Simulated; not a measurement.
# B on Nb(110): change of the work function, part 3 of 5

Aim: the work function of Nb(110) at several coverages of B (longbridge site), and the dipole that each adsorbate carries.

Plane-wave DFT, PBE, built-in PAW (the session's first sound run).

So far, work function, upper face (eV): step 2 (the clean slab) 4.49; step 3 (17 atoms, coverage 0.25 ML, cell 2x2) 4.96.

### 4. The covered slab, k-mesh 6×6×1, coverage 0.5 ML

System of this step: Nb8B (B/Nb(110)). The cell holds 18 atoms: 16 Nb and 2 B. Cell: a = 5.716 Å, b = 5.716 Å, c = 26.784 Å, α = 90.0°, β = 90.0°, γ = 70.5°. Vacuum lies along c.

Another coverage, to see how the dipoles act on each other as their distance changes.

input.yaml

```yaml
crystal:
  lattice:
    - [4.6669047558, -3.3, 0.0]
    - [4.6669047558, 3.3, 0.0]
    - [0.0, 0.0, 26.784477189]
  atoms:
    - { symbol: Nb, position: [0.0, 0.0, 0.3360155189] }
    - { symbol: Nb, position: [0.25, 0.25, 0.4231350979] }
    - { symbol: Nb, position: [0.0, 0.0, 0.5113508672] }
    - { symbol: Nb, position: [0.25, 0.25, 0.594860157] }
    - { symbol: Nb, position: [0.0, 0.5, 0.3360155189] }
    - { symbol: Nb, position: [0.25, 0.75, 0.4231350979] }
    - { symbol: Nb, position: [0.0, 0.5, 0.5113508672] }
    - { symbol: Nb, position: [0.25, 0.75, 0.594860157] }
    - { symbol: Nb, position: [0.5, 0.0, 0.3360155189] }
    - { symbol: Nb, position: [0.75, 0.25, 0.4231350979] }
    - { symbol: Nb, position: [0.5, 0.0, 0.5113508672] }
    - { symbol: Nb, position: [0.75, 0.25, 0.594860157] }
    - { symbol: Nb, position: [0.5, 0.5, 0.3360155189] }
    - { symbol: Nb, position: [0.75, 0.75, 0.4231350979] }
    - { symbol: Nb, position: [0.5, 0.5, 0.5113508672] }
    - { symbol: Nb, position: [0.75, 0.75, 0.594860157] }
    - { symbol: B, position: [0.0, 0.0, 0.6639844811] }
    - { symbol: B, position: [0.5, 0.5, 0.6639844811] }
kpoints:
  mp_grid: { grid: [6, 6, 1] }
hamiltonian:
  xc: pbe
scf:
  occupations: { method: fermi_dirac, width: 0.1 }
  convergence: { dr2_threshold: 1.0e-08 }
efield:
  axis: 3
  dipole_correction: true
  ramp_position: 0.97
  ramp_width: 0.06
relax:
  f_tol: 0.02
  max_steps: 60
  constraints: [{ sites: [0, 1, 4, 5, 8, 9, 12, 13] }]
output:
  bader: true
  dos: { projected: true, e_range: [-8, 4] }
  write_potential: true
  write_density: true
  volumetric_format: npy
```

Launch:

```bash
$ dft run input.yaml --threads 4 --pin off --max-ram 6144MiB --backend cpu --events-out ev --progress --plain --runs-dir out
```

Numbers of over 12 decimals in the logs are rounded to 6 here.

Output:

```text
[...]
Crystal: 18 atoms, lattice volume = 825.004 Å³
Basis set: ecut = 420 eV, 16137 PW (Γ), exchange–correlation on 80×80×360 points (8 copies of the dense FFT grid, shifted against one another)
Bands: 129, of which v1, the nominal top of the filled ones, is band 107 counted from 1 (106 counted from 0)
Symmetry: 8 space group operations
[...]
k-points: 13 of 36
[...]
SCF iter   1: F=—  HF=-73137.180530 eV  |F-HF|=—  |Δ(HF+E_count)|=         —  Δρ=9.80e-3  dr2=2.25e1  ethr=1.77e-3  p=-0.110 e·Å  D=-2.42e-2 V/Å  ΔV_dip=0.65 eV  dr2_dipole=5.77e0  V_vac-E_F(+/−)=5.63/4.98 eV  ⟨swp⟩=8.6  Hψ=7915  notcnv=0
[...]
SCF iter  10: F=-73136.751456 eV  HF=-73136.751456 eV  |F-HF|=2.81e-9  |Δ(HF+E_count)|=   2.30e-8  Δρ=3.45e-7  dr2=3.00e-9  ethr=4.67e-12  p=-0.126 e·Å  D=-2.76e-2 V/Å  ΔV_dip=0.74 eV  dr2_dipole=8.95e-10  V_vac-E_F(+/−)=5.27/4.53 eV  ⟨swp⟩=9.0  Hψ=10585  notcnv=0
SCF 1 converged in 10 iterations: F = -73136.751456 eV  dr2 = 3.00e-9
[...]
relax step   1: F+E_penalty+E_count = -73136.75145558 eV  Δ(F+E_penalty+E_count) = +0.000e0 eV  max|allowed force component| = 2.946e0 eV/Å  Δτ_max = 0.0000 Å  (10 SCF iters, accepted)
[...]
SCF iter   1: F=—  HF=-73138.933372 eV  |F-HF|=—  |Δ(HF+E_count)|=         —  Δρ=1.12e-2  dr2=7.89e0  ethr=3.10e-3  p=-0.126 e·Å  D=-2.76e-2 V/Å  ΔV_dip=0.74 eV  dr2_dipole=1.52e0  V_vac-E_F(+/−)=5.28/4.54 eV  ⟨swp⟩=4.4  Hψ=3450  notcnv=0
[...]
SCF iter  10: F=-73138.428542 eV  HF=-73138.428542 eV  |F-HF|=1.10e-8  |Δ(HF+E_count)|=   6.82e-8  Δρ=3.04e-7  dr2=1.47e-9  ethr=4.67e-12  p=-0.113 e·Å  D=-2.47e-2 V/Å  ΔV_dip=0.66 eV  dr2_dipole=2.24e-10  V_vac-E_F(+/−)=5.19/4.53 eV  ⟨swp⟩=10.8  Hψ=12205  notcnv=0
SCF 2 converged in 10 iterations: F = -73138.428542 eV  dr2 = 1.47e-9
[...]
relax step   2: F+E_penalty+E_count = -73138.42854159 eV  Δ(F+E_penalty+E_count) = -1.677e0 eV  max|allowed force component| = 2.046e0 eV/Å  Δτ_max = 0.1949 Å  (10 SCF iters, accepted)
[...]
SCF iter  10: F=-73139.129265 eV  HF=-73139.129265 eV  |F-HF|=5.25e-9  |Δ(HF+E_count)|=   3.03e-8  Δρ=2.02e-7  dr2=6.48e-10  ethr=4.67e-12  p=-0.115 e·Å  D=-2.52e-2 V/Å  ΔV_dip=0.68 eV  dr2_dipole=1.03e-11  V_vac-E_F(+/−)=5.21/4.53 eV  ⟨swp⟩=9.0  Hψ=11051  notcnv=0
SCF 3 converged in 10 iterations: F = -73139.129265 eV  dr2 = 6.48e-10
relax step   3: F+E_penalty+E_count = -73139.12926489 eV  Δ(F+E_penalty+E_count) = -7.007e-1 eV  max|allowed force component| = 7.701e-1 eV/Å  Δτ_max = 0.1949 Å  (10 SCF iters, accepted)
[...]
relax step   4: F+E_penalty+E_count = -73139.36432699 eV  Δ(F+E_penalty+E_count) = -2.351e-1 eV  max|allowed force component| = 3.288e-1 eV/Å  Δτ_max = 0.1919 Å  (10 SCF iters, accepted)
[...]
relax step   5: F+E_penalty+E_count = -73139.38829051 eV  Δ(F+E_penalty+E_count) = -2.396e-2 eV  max|allowed force component| = 1.079e-1 eV/Å  Δτ_max = 0.1191 Å  (9 SCF iters, accepted)
SCF iter   1: F=—  HF=-73139.399914 eV  |F-HF|=—  |Δ(HF+E_count)|=         —  Δρ=1.80e-3  dr2=1.10e-1  ethr=3.93e-4  p=-0.071 e·Å  D=-1.57e-2 V/Å  ΔV_dip=0.42 eV  dr2_dipole=1.35e-5  V_vac-E_F(+/−)=4.96/4.54 eV  ⟨swp⟩=2.3  Hψ=2905  notcnv=0
[...]
SCF iter   8: F=-73139.392541 eV  HF=-73139.392541 eV  |F-HF|=6.66e-9  |Δ(HF+E_count)|=   4.53e-8  Δρ=4.11e-7  dr2=3.69e-9  ethr=4.67e-12  p=-0.070 e·Å  D=-1.53e-2 V/Å  ΔV_dip=0.41 eV  dr2_dipole=2.48e-11  V_vac-E_F(+/−)=4.95/4.55 eV  ⟨swp⟩=11.0  Hψ=12713  notcnv=0
SCF 6 converged in 8 iterations: F = -73139.392541 eV  dr2 = 3.69e-9
relax step   6: F+E_penalty+E_count = -73139.39254088 eV  Δ(F+E_penalty+E_count) = -4.250e-3 eV  max|allowed force component| = 1.598e-2 eV/Å  Δτ_max = 0.0341 Å  (8 SCF iters, accepted)
[...]
SCF converged after 8 iterations
Free energy (F): -73139.392541 eV
[...]
Internal energy: -73138.735241 eV  (E = F + TS)
E sigma→0 (E₀):  -73139.063891 eV
Entropy (-TS):   -0.657300 eV (-36.517 meV/atom)
Fermi energy:    3.491077 eV
Dipole field:    D = -0.015261 V/Å  (p = -0.069580 e·Å, saw-weighted, corrected)
Work function:   Φ+ = 4.9548 eV   Φ− = 4.5460 eV
[...]
--- Forces (eV/Å), atoms counted from 1 ---
  atom   1  Nb    -0.00000000     0.00000000     0.32775943
  atom   2  Nb     0.00000000     0.00000000    -0.33169154
  atom   3  Nb     0.00000000     0.00000000    -0.00917536
  atom   4  Nb     0.00000000     0.00000000    -0.00119009
  atom   5  Nb    -0.00000000    -0.00000000     0.31204841
  atom   6  Nb     0.00000000    -0.00000000    -0.32314821
  atom   7  Nb    -0.00000000    -0.00000000     0.01598006
  atom   8  Nb    -0.00000000    -0.00000000     0.00399084
  atom   9  Nb    -0.00000000    -0.00000000     0.31204841
  atom  10  Nb     0.00000000    -0.00000000    -0.32314821
  atom  11  Nb    -0.00000000    -0.00000000     0.01598006
  atom  12  Nb    -0.00000000    -0.00000000     0.00399084
  atom  13  Nb    -0.00000000     0.00000000     0.32775943
  atom  14  Nb     0.00000000     0.00000000    -0.33169154
  atom  15  Nb     0.00000000     0.00000000    -0.00917536
  atom  16  Nb     0.00000000     0.00000000    -0.00119009
  atom  17  B     -0.00000000     0.00000000     0.00541173
  atom  18  B     -0.00000000     0.00000000     0.00541173
  max |Σ_I F_I| component: 2.95e-5 eV/Å
--- Band table (eV; the first three rows and the last of 13) ---
  k-point 0: bands = [... 103 lower, 3.6546, 3.6906, 3.9035, 4.0443, 4.1600, 4.2574, 4.4845, 4.5339, ... 18 higher]
  k-point 1: bands = [... 103 lower, 3.4697, 3.6894, 3.7322, 3.7761, 3.9296, 3.9816, 4.2823, 4.3933, ... 18 higher]
  k-point 2: bands = [... 103 lower, 3.2049, 3.2255, 3.4077, 3.5055, 3.5513, 3.5796, 3.7090, 3.7372, ... 18 higher]
  k-point 12: bands = [... 103 lower, 3.1513, 3.2982, 3.4402, 3.4581, 3.6142, 3.6210, 3.6243, 3.6498, ... 18 higher]
--- Relaxed structure (6 steps of the walk, 6 accepted, 0 SCFs on fresh bases) ---
  F+E_penalty+E_count = -73139.39254088 eV   max|allowed force component| = 1.598e-2 eV/Å
  atoms:
    - { symbol: Nb, position: [0.0, 0.0, 0.3360155189] }
    - { symbol: Nb, position: [0.250000, 0.250000, 0.423135] }
    - { symbol: Nb, position: [3.931944846395211e-19, 3.9319448463952053e-19, 0.508883] }
    - { symbol: Nb, position: [0.250000, 0.250000, 0.606444] }
    - { symbol: Nb, position: [-2.7755575615628914e-17, 0.5, 0.3360155189] }
    - { symbol: Nb, position: [0.250000, 0.750000, 0.423135] }
    - { symbol: Nb, position: [-2.7755575615628914e-17, 0.5, 0.511499] }
    - { symbol: Nb, position: [0.250000, 0.750000, 0.593964] }
    - { symbol: Nb, position: [0.5, -2.7755575615628914e-17, 0.3360155189] }
    - { symbol: Nb, position: [0.750000, 0.250000, 0.423135] }
    - { symbol: Nb, position: [0.5, -2.7755575615628914e-17, 0.511499] }
    - { symbol: Nb, position: [0.750000, 0.250000, 0.593964] }
    - { symbol: Nb, position: [0.500000, 0.500000, 0.3360155189] }
    - { symbol: Nb, position: [0.750000, 0.750000, 0.423135] }
    - { symbol: Nb, position: [0.500000, 0.500000, 0.508883] }
    - { symbol: Nb, position: [0.750000, 0.750000, 0.606444] }
    - { symbol: B, position: [3.3527472969471273e-18, 3.352747296947119e-18, 0.642937] }
    - { symbol: B, position: [0.500000, 0.500000, 0.642937] }
--- Bader charges: 18 sites ---
  site symbol  charge [e]  shift [e]
     0     Nb     -0.0811     0.0000
     1     Nb      0.0851     0.0000
     2     Nb      0.0086     0.0000
     3     Nb      0.4540     0.0003
     4     Nb     -0.0845     0.0000
     5     Nb      0.0743     0.0000
     6     Nb      0.0882     0.0000
     7     Nb      0.3500     0.0021
     8     Nb     -0.0845     0.0000
     9     Nb      0.0743     0.0000
    10     Nb      0.0883     0.0000
    11     Nb      0.3500     0.0021
    12     Nb     -0.0811     0.0000
    13     Nb      0.0851     0.0000
    14     Nb      0.0086     0.0000
    15     Nb      0.4541     0.0003
    16      B     -0.8948     0.0024
    17      B     -0.8948     0.0024
  estimated error of the sums over rays = 9.4e-4 e
```

Elapsed: 6.7 min, on 4 threads of AMD EPYC 7R43, shared host; peak memory 3 GiB.

Relaxation path:

```csv
step,energy less that of the first step (eV),largest force component (eV/Å)
1,0.0000,2.9458
2,-1.6771,2.0461
3,-2.3778,0.7701
4,-2.6129,0.3288
5,-2.6368,0.1079
6,-2.6411,0.0160
```

The run keeps the 8 symmetry operations that it works with, so distortions that break them were not tested.

The atoms that moved most (Å):

```csv
atom,dx,dy,dz,length
B18,0.000,0.000,-0.564,0.564
B17,0.000,0.000,-0.564,0.564
Nb4,0.000,0.000,0.310,0.310
Nb16,0.000,0.000,0.310,0.310
Nb15,0.000,0.000,-0.066,0.066
Nb3,0.000,0.000,-0.066,0.066
Nb8,0.000,0.000,-0.024,0.024
Nb12,0.000,0.000,-0.024,0.024
```

The relaxed structure:

```xyz
18
Lattice="4.6669 -3.3000 0.0000 4.6669 3.3000 0.0000 0.0000 0.0000 26.7845" Properties=species:S:1:pos:R:3
Nb    0.0000    0.0000    9.0000
Nb    2.3335    0.0000   11.3335
Nb    0.0000    0.0000   13.6302
Nb    2.3335    0.0000   16.2433
Nb    2.3335    1.6500    9.0000
Nb    4.6669    1.6500   11.3335
Nb    2.3335    1.6500   13.7002
Nb    4.6669    1.6500   15.9090
Nb    2.3335   -1.6500    9.0000
Nb    4.6669   -1.6500   11.3335
Nb    2.3335   -1.6500   13.7002
Nb    4.6669   -1.6500   15.9090
Nb    4.6669    0.0000    9.0000
Nb    7.0004    0.0000   11.3335
Nb    4.6669    0.0000   13.6302
Nb    7.0004    0.0000   16.2433
B     0.0000    0.0000   17.2207
B     4.6669    0.0000   17.2207
```

This step gave:

| Property | Result |
| --- | --- |
| energy at zero smearing | -73139.0639 eV |
| work function, upper face | 4.955 eV |
| work function, lower face | 4.546 eV |
| dipole along the normal | -0.06958 e·Å |
| step between the vacuum levels | 0.4088 eV |

The density of states has structure finer than the step of the table below, so its rows give means over 0.25 eV, whole bins alone (the curve runs from -8 to 1.47 eV). Peaks (eV: height): -1.740: 30.7, -1.680: 42.5, -1.560: 53.3, -1.440: 36.7, -1.260: 34.7, -1.050: 29.2, -0.540: 31.8.

Density of states against energy, zero at the Fermi level; means over each step:

energy (eV), density of states (states/eV a cell) and a bar:
```
    -7.50        0.0 
    -7.25        0.2 
    -7.00        1.4 #
    -6.75        1.7 ##
    -6.50        2.3 ##
    -6.25        2.3 ##
    -6.00        2.9 ###
    -5.75        3.8 ###
    -5.50        1.1 #
    -5.25        0.8 #
    -5.00        1.0 #
    -4.75        1.1 #
    -4.50        1.2 #
    -4.25        2.0 ##
    -4.00        2.8 ###
    -3.75        5.2 #####
    -3.50        9.4 ########
    -3.25       19.2 #################
    -3.00       19.7 #################
    -2.75       22.6 ####################
    -2.50       24.6 ######################
    -2.25       16.8 ###############
    -2.00       13.1 ############
    -1.75       22.4 ####################
    -1.50       34.0 ##############################
    -1.25       24.8 ######################
    -1.00       22.7 ####################
    -0.75       21.9 ###################
    -0.50       29.2 ##########################
    -0.25       23.7 #####################
     0.00       20.1 ##################
     0.25       17.8 ################
     0.50       14.7 #############
     0.75       14.5 #############
     1.00       13.2 ############
     1.25       15.0 #############
```

Projected DOS per atom over height of the atomic layer and energy from the Fermi level. Layers: Nb4 Nb4 Nb4 Nb4 B2 from below.

Values in states/eV, 22 rows by 5 columns, each cell a mean:
```
1.14 0.53 0.65 0.89 0.60
0.92 0.57 0.59 0.81 0.74
1.23 0.59 0.69 1.02 0.65
1.43 1.09 1.12 1.05 0.47
2.27 1.36 1.57 1.32 0.43
1.55 1.20 1.28 1.28 0.53
1.88 1.86 1.54 1.25 0.69
1.06 1.18 1.48 1.48 0.97
0.93 0.83 0.89 0.98 0.61
1.41 1.65 1.32 1.19 0.63
0.83 1.38 1.20 1.07 0.56
0.51 0.76 0.89 0.72 0.32
0.20 0.20 0.29 0.18 0.06
0.09 0.15 0.14 0.04 0.01
0.06 0.12 0.08 0.01 0.01
0.04 0.09 0.05 0.01 0.01
0.00 0.00 0.01 0.30 0.65
0.00 0.00 0.01 0.33 0.66
0.00 0.00 0.02 0.33 0.56
0.00 0.00 0.02 0.21 0.27
0.00 0.00 0.00 0.01 0.02
0.00 0.00 0.00 0.00 0.00
```
Columns: height of the atomic layer (Å) from 9 to 17.2 (not evenly spaced); rows upwards: energy from the Fermi level (eV) from -7.96 to 1.45.

The relaxation took 6 steps and lowered the energy by 2.6 eV; the largest force on the free atoms ends at 0.016 eV/Å.

The covered face has 4.95 eV, +0.47 eV against the clean one; the bare back face has moved by +0.01 eV, a measure of how thin the slab is.

### 5. Adsorbate added, k-mesh 11×11×1, coverage 1 ML

System of this step: Nb4B (B/Nb(110)). The cell holds 5 atoms: 4 Nb and 1 B. Cell: a = 2.858 Å, b = 2.858 Å, c = 26.784 Å, α = 90.0°, β = 90.0°, γ = 70.5°. Vacuum lies along c.

Another coverage, to see how the dipoles act on each other as their distance changes.

input.yaml, the sections that differ from step 4:

```yaml
crystal:
  lattice:
    - [2.3334523779, -1.65, 0.0]
    - [2.3334523779, 1.65, 0.0]
    - [0.0, 0.0, 26.784477189]
  atoms:
    - { symbol: Nb, position: [0.0, 0.0, 0.3360155189] }
    - { symbol: Nb, position: [0.5, 0.5, 0.4231350979] }
    - { symbol: Nb, position: [0.0, 0.0, 0.5113508672] }
    - { symbol: Nb, position: [0.5, 0.5, 0.594860157] }
    - { symbol: B, position: [0.0, 0.0, 0.6639844811] }
kpoints:
  mp_grid: { grid: [11, 11, 1] }
relax:
  f_tol: 0.02
  max_steps: 60
  constraints: [{ sites: [0, 1] }]
output:
  bader: true
  write_potential: true
  write_density: true
  volumetric_format: npy
# hamiltonian, scf, efield: as in step 4
```

Output:

```text
[...]
Crystal: 5 atoms, lattice volume = 206.251 Å³
Basis set: ecut = 420 eV, 4043 PW (Γ), exchange–correlation on 40×40×360 points (8 copies of the dense FFT grid, shifted against one another)
Bands: 33, of which v1, the nominal top of the filled ones, is band 28 counted from 1 (27 counted from 0)
Symmetry: 4 space group operations
[...]
- { symbol: Nb, position: [0.500000, 0.500000, 0.600133] }
    - { symbol: B, position: [4.5274774974914764e-18, 4.527477497491469e-18, 0.649774] }
--- Bader charges: 5 sites ---
  site symbol  charge [e]  shift [e]
     0     Nb     -0.0769     0.0000
     1     Nb      0.0658     0.0000
     2     Nb      0.0164     0.0000
     3     Nb      0.5493     0.0021
     4      B     -0.5547     0.0021
  estimated error of the sums over rays = 7.2e-4 e
[key lines of the parts left out:]
SCF converged after 7 iterations
Free energy (F): -18362.078039 eV
Fermi energy:    3.652023 eV
Dipole field:    D = -0.019361 V/Å  (p = -0.022068 e·Å, saw-weighted, corrected)
Work function:   Φ+ = 5.0837 eV   Φ− = 4.5651 eV
```

Elapsed: 71 s, on 4 threads; peak memory 0.61 GiB; 4.5 min of CPU time.

The steps of the relaxation:

```csv
step,energy less that of the first step (eV),largest force component (eV/Å)
1,0.0000,2.4688
2,-0.7103,1.1213
3,-0.7469,1.0858
4,-0.7958,0.1617
5,-0.7970,0.0032
```

The run keeps the 4 symmetry operations that it works with, so distortions that break them were not tested.

The atoms that moved most (Å):

| atom | dx | dy | dz | length |
| --- | --- | --- | --- | --- |
| B5 | 0.000 | 0.000 | -0.381 | 0.381 |
| Nb4 | 0.000 | 0.000 | 0.141 | 0.141 |
| Nb3 | 0.000 | 0.000 | -0.037 | 0.037 |

The relaxed structure:

```cif
data_structure
_symmetry_space_group_name_H-M 'P 1'
_symmetry_Int_Tables_number 1
_cell_length_a 2.8579
_cell_length_b 2.8579
_cell_length_c 26.7845
_cell_angle_alpha 90.000
_cell_angle_beta 90.000
_cell_angle_gamma 70.529
_cell_volume 206.25
loop_
_atom_site_label
_atom_site_type_symbol
_atom_site_fract_x
_atom_site_fract_y
_atom_site_fract_z
_atom_site_occupancy
Nb1 Nb 0.00000 0.00000 0.33602 1
Nb2 Nb 0.50000 0.50000 0.42314 1
Nb3 Nb 0.00000 0.00000 0.50996 1
Nb4 Nb 0.50000 0.50000 0.60013 1
B5 B 0.00000 0.00000 0.64977 1
```

Running mean over 2.333 Å of the planar mean; the ramp of the sawtooth is left out. The electron's electrostatic potential energy less the Fermi level by z:

```
z (Å)  electron's electrostatic potential energy less the Fermi level (eV)
  3.5                                                                 4.56
  4.0                                                                 4.56
  4.5                                                                 4.56
  5.0                                                                 4.55
  5.5                                                                 4.50
  6.0                                                                 4.37
  6.5                                                                 3.98
  7.0                                                                 2.83
  7.5                                                               -0.530
  8.0                                                                -5.86
  8.5                                                                -9.86
  9.0                                                                -11.0
  9.5                                                                -11.1
 10.0                                                                -11.0
 10.5                                                                -10.9
 11.0                                                                -10.9
 11.5                                                                -11.0
 12.0                                                                -11.0
 12.5                                                                -11.0
 13.0                                                                -11.0
 13.5                                                                -10.9
 14.0                                                                -10.7
 14.5                                                                -10.3
 15.0                                                                -10.1
 15.5                                                                -10.7
 16.0                                                                -11.9
 16.5                                                                -13.0
 17.0                                                                -10.4
 17.5                                                                -5.24
 18.0                                                                -1.27
 18.5                                                                 1.53
 19.0                                                                 3.91
 19.5                                                                 4.80
 20.0                                                                 5.02
 20.5                                                                 5.07
 21.0                                                                 5.08
 21.5                                                                 5.08
 22.0                                                                 5.08
 22.5                                                                 5.08
 23.0                                                                 5.08
 23.5                                                                 5.08
```

The relaxation took 5 steps and lowered the energy by 0.80 eV; the largest force on the free atoms ends at 0.0032 eV/Å.

The covered face has 5.08 eV, +0.60 eV against the clean one; the bare back face has moved by +0.03 eV, a measure of how thin the slab is.

[end of part 3 of 5]

[Logs are printed without paths, hosts, clocks, repeated set-up lines and the standing remarks that a program may print on its own settings, such as how far it seeks lower states.]

[Hosts, paths, dates, database ids (printed as entryN), source tags and the programs' standing remarks are cut or masked in the printed files.]

[Maps of the electrostatic potential energy from the program leave out the sawtooth potential of an applied field or a dipole correction, so their vacuum need not be flat; planar profiles and work functions include it.]

[The density of states shown here was stored with 400 of the rows of the run's finer table, so its peaks can read low, often by over a quarter, or be missed, and its means over a window can be off by a tenth or more.]
